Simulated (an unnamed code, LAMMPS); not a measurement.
# Glassy 57SiO2-27Al2O3-16BaO (mol %) (149 atoms) in motion, part 3 of 3

How do the atoms of glassy 57SiO2-27Al2O3-16BaO (mol %) (149 atoms) move, and what local order do they keep?

unnamed code; Kohn-Sham DFT, PBE, PAW (set soft_2), plane waves.

The cell: 25 Si, 24 Al, 7 Ba and 93 O. The quench rate of 25 K/ps is orders of magnitude faster than experiment. The starting topology of bonds comes from the classical model. The Brillouin zone is sampled at Γ only, in a cell whose shortest periodic width is 13 Å. No spin–orbit coupling is included.

So far, density (g/cm³): step 4 (structure statistics late in the run) 2.88.

### Step 5. Single point at the last frame (continued)

The levels nearest the highest filled one (over half full), pooled over k-points and spins:

| level less the highest filled one (eV) | occupation |
| --- | --- |
| -0.766 | 2 |
| -0.677 | 2 |
| -0.630 | 2 |
| -0.584 | 2 |
| -0.462 | 2 |
| 0 | 2 |
| 2.81 | 0 |
| 3.46 | 0 |
| 3.77 | 0 |
| 3.93 | 0 |
| 4.25 | 0 |
| 4.34 | 0 |

Valence density in the bc plane at fractional x = 0.431, with atoms of Si and Al and Ba and O within 0.2 Å of it. It is the smooth field of the valence electrons, not physical close to the nuclei.

Ten steps, logarithmic in the rise over the least value, from '0' (0.0 e/Å³) to '9' (6.8 e/Å³), each cell a mean:
```
0135999631135665311000000000000000000
2224777521247997421000000000000000112
4322343211147997422222100000000001234
4321111110123554323344310000000001244
3221122210001222113444320000000000123
1112333210001244422333210000000000001
0001222210012578753111000000000000000
0000111110113699863100000000000000000
2211111111123577642000011110122221111
4322100112332344322101123322357653333
4432100112343235665311234433589975324
3321000011233346998531233322478864323
4210000000111235887531111111234433565
7410000000000113455432211000001124799
7420000000001123333455431000000024799
5310000000012455444577753111000013566
2211000000013677533467653334321011233
2211111000012455421233334566653112343
4212221100011222110001125654664224666
4211221000123321000000024666664224676
2101111001245542110000012455542113444
0001111111357653222110000112110001111
0012343211245543222210000000000000000
0124787521123333221100000000000000000
```
Columns run along b (13.0 Å), rows up along c (13.0 Å). Atoms in or near the plane, at fractional coordinates: Si at (0.36, 0.58), Si at (0.94, 0.53), Al at (0.11, 0.84), Ba at (0.73, 0.21), O at (0.41, 0.68), O at (0.46, 0.50), O at (0.82, 0.55), O at (0.14, 0.97), O at (0.37, 0.91), O at (0.96, 0.40).

Electrostatic potential energy in the bc plane at fractional x = 0.431, with atoms of Si and Al and Ba and O within 0.2 Å of it. With pseudopotentials it is smooth inside the atoms' cores, unlike the true potential.

Ten even steps from '0' (-38 eV) to '9' (11 eV), each cell a mean:
```
9997101699987446899999999999999999999
9998535899994003899999999999999999999
9876667899995114788999999999999999999
9756765799999865556899999999999999999
9865656899999865765789999999999999999
9987778999999976556899999999999999999
9999999999999842478999999999999999999
9999999999999500179999999999999999999
9999999999875433699999988889999999999
8999998998740004899998877789975687656
6899999999740004668998876678820033001
5899999999975455002798877788952352000
7999999999998887213788888889999987435
5999999999999998743368899999999998401
4899999999999998610047899999999999400
7889999999999977753442489988889999865
5678999999999733788874588776678898865
5789999999999977999999987421247888876
8899999999999999999999985100025899756
9999999999999999999999986200036899646
9999999999997789999999988644468899999
9999888999985578999999999888888999999
9999888999875225799999999999999999999
9999535899874003789999999999999999999
```
Columns run along b (13.0 Å; values clipped at the 3rd and 97th percentile), rows up along c (13.0 Å). Atoms in or near the plane, at fractional coordinates: Si at (0.36, 0.58), Si at (0.94, 0.53), Al at (0.11, 0.84), Ba at (0.73, 0.21), O at (0.41, 0.68), O at (0.46, 0.50), O at (0.82, 0.55), O at (0.14, 0.97), O at (0.37, 0.91), O at (0.96, 0.40).

Mean Löwdin charges: Al +1.32, Ba +1.91, O -0.84, Si +1.71 e (they miss 1.2 % of the electrons, so they add up to more than the cell's charge).

Local excerpt of 11 atoms (numbers count through the whole input) about O84, which has 4 bonded neighbours where the commonest count for O is 3; x, y, z are measured from there.

| atom | x | y | z | distance (Å) | bonds | Löwdin charge (e) | Fx | Fy | Fz (eV/Å) |
| --- | --- | --- | --- | --- | --- | --- | --- | --- | --- |
| O84 | 0.00 | 0.00 | 0.00 | 0.00 | 4 | -0.96 | -0.53 | -0.26 | 0.06 |
| Al41 | 1.08 | 1.17 | 0.70 | 1.74 | 5 | 1.28 | 0.24 | -0.02 | -0.25 |
| Al47 | 0.15 | -1.80 | -0.20 | 1.81 | 4 | 1.26 | 0.08 | 1.52 | 0.72 |
| O122 | -1.71 | -1.93 | -0.11 | 2.58 | 4 | -0.90 | 0.07 | -0.08 | 0.97 |
| O117 | 0.92 | -2.11 | 1.31 | 2.65 | 3 | -0.93 | 0.40 | -1.06 | 0.94 |
| O102 | 0.25 | 2.62 | -0.58 | 2.70 | 3 | -0.84 | -2.39 | -0.01 | -0.57 |
| O118 | 2.51 | 1.22 | -0.59 | 2.85 | 3 | -0.79 | -1.32 | 1.34 | 1.20 |
| Ba52 | -2.36 | 0.08 | -1.65 | 2.88 | 4 | 1.92 | 0.85 | 0.30 | -0.58 |
| O108 | 0.60 | -2.26 | -1.77 | 2.93 | 2 | -0.84 | 0.57 | -0.29 | -1.66 |
| O142 | 1.42 | 0.69 | 2.48 | 2.94 | 3 | -0.90 | -0.01 | 0.20 | -0.98 |
| Ba56 | -1.04 | -0.86 | 2.74 | 3.06 | 7 | 1.93 | 0.91 | -0.50 | 0.33 |

The column of bonds counts only the pairs O-Si within 2.16 Å, O-Al within 2.43 Å, O-Ba within 3.43 Å; other neighbours, such as metal atoms beside each other in a compound, aren't counted, and periodic images can show an atom twice.

### Step 6. Summary of results

| Quantity | Value |
| --- | --- |
| mean temperature, second half | 515.9 K |
| temperature swing, second half | 23.41 K |
| slope of the conserved energy against time, by least squares | -0.2532 meV/atom/ps |
| free energy per atom | -828.1436 eV/atom |
| pressure | -1.95 GPa |
| r.m.s. force component | 0.9398 eV/Å |
| gap (highest filled to lowest empty level) | 2.813 eV |
| wall time of the 2 DFT runs | 27 min |

Over the second half of 79 fs the temperature averages 516 K with swings of 23 K r.m.s. The conserved energy stays within 0.076 meV/atom, peak to peak. The mean temperature of 516 K lies well off the 400 K of the input, so the thermostat hasn't yet brought the run to equilibrium. The count of bonds goes from 241 in the first frame to 242 in the last, by one set of cutoffs: 2 pairs passed out of them and 3 came within. The run spans 0.08 ps, too short for its means to be equilibrium values. With the cutoffs above, 83 % of Al atoms have 4, 43 % of Ba atoms have 7, 52 % of O atoms have 3 and all Si atoms have 4 bonded neighbours. 74 % of the oxygens bridge two formers (Si and Al) and 5 % are non-bridging; 19 % join three; 1 % join four.

The highest filled and lowest empty levels differ by 2.81 eV (at Γ alone); a semilocal functional tends to put such gaps too low. In a disordered cell it changes from sample to sample, and tail or defect levels can set it.

**Limits.** The network of bonds at the start is that of the classical potential that made the cell; in DFT 2 of its 241 bonded pairs passed out of the cutoffs and 3 came within them. The pressure of -2.0 GPa is that of one thermal frame at a volume set beforehand, without the kinetic term.

Wall times in the study that this comes from, which may hold more runs than are used here (Ba7Al24Si25O93, 149 atoms), on shared hosts:

| program | run | level | k-mesh | cutoff | hardware | wall time |
| --- | --- | --- | --- | --- | --- | --- |
| unnamed code | dynamics of 79 steps | PBE | 1×1×1 | 420 eV | 4 threads of Arm Neoverse V2 | 26 min |
| unnamed code | SCF and DOS | PBE | 1×1×1 | 420 eV | 4 threads of Arm Neoverse V2 | 68 s |

[Logs are printed without paths, hosts, clocks, repeated set-up lines and the standing remarks that a program may print on its own settings, such as how far it seeks lower states.]

[Hosts, paths, dates, database ids (printed as entryN), source tags and the programs' standing remarks are cut or masked in the printed files.]
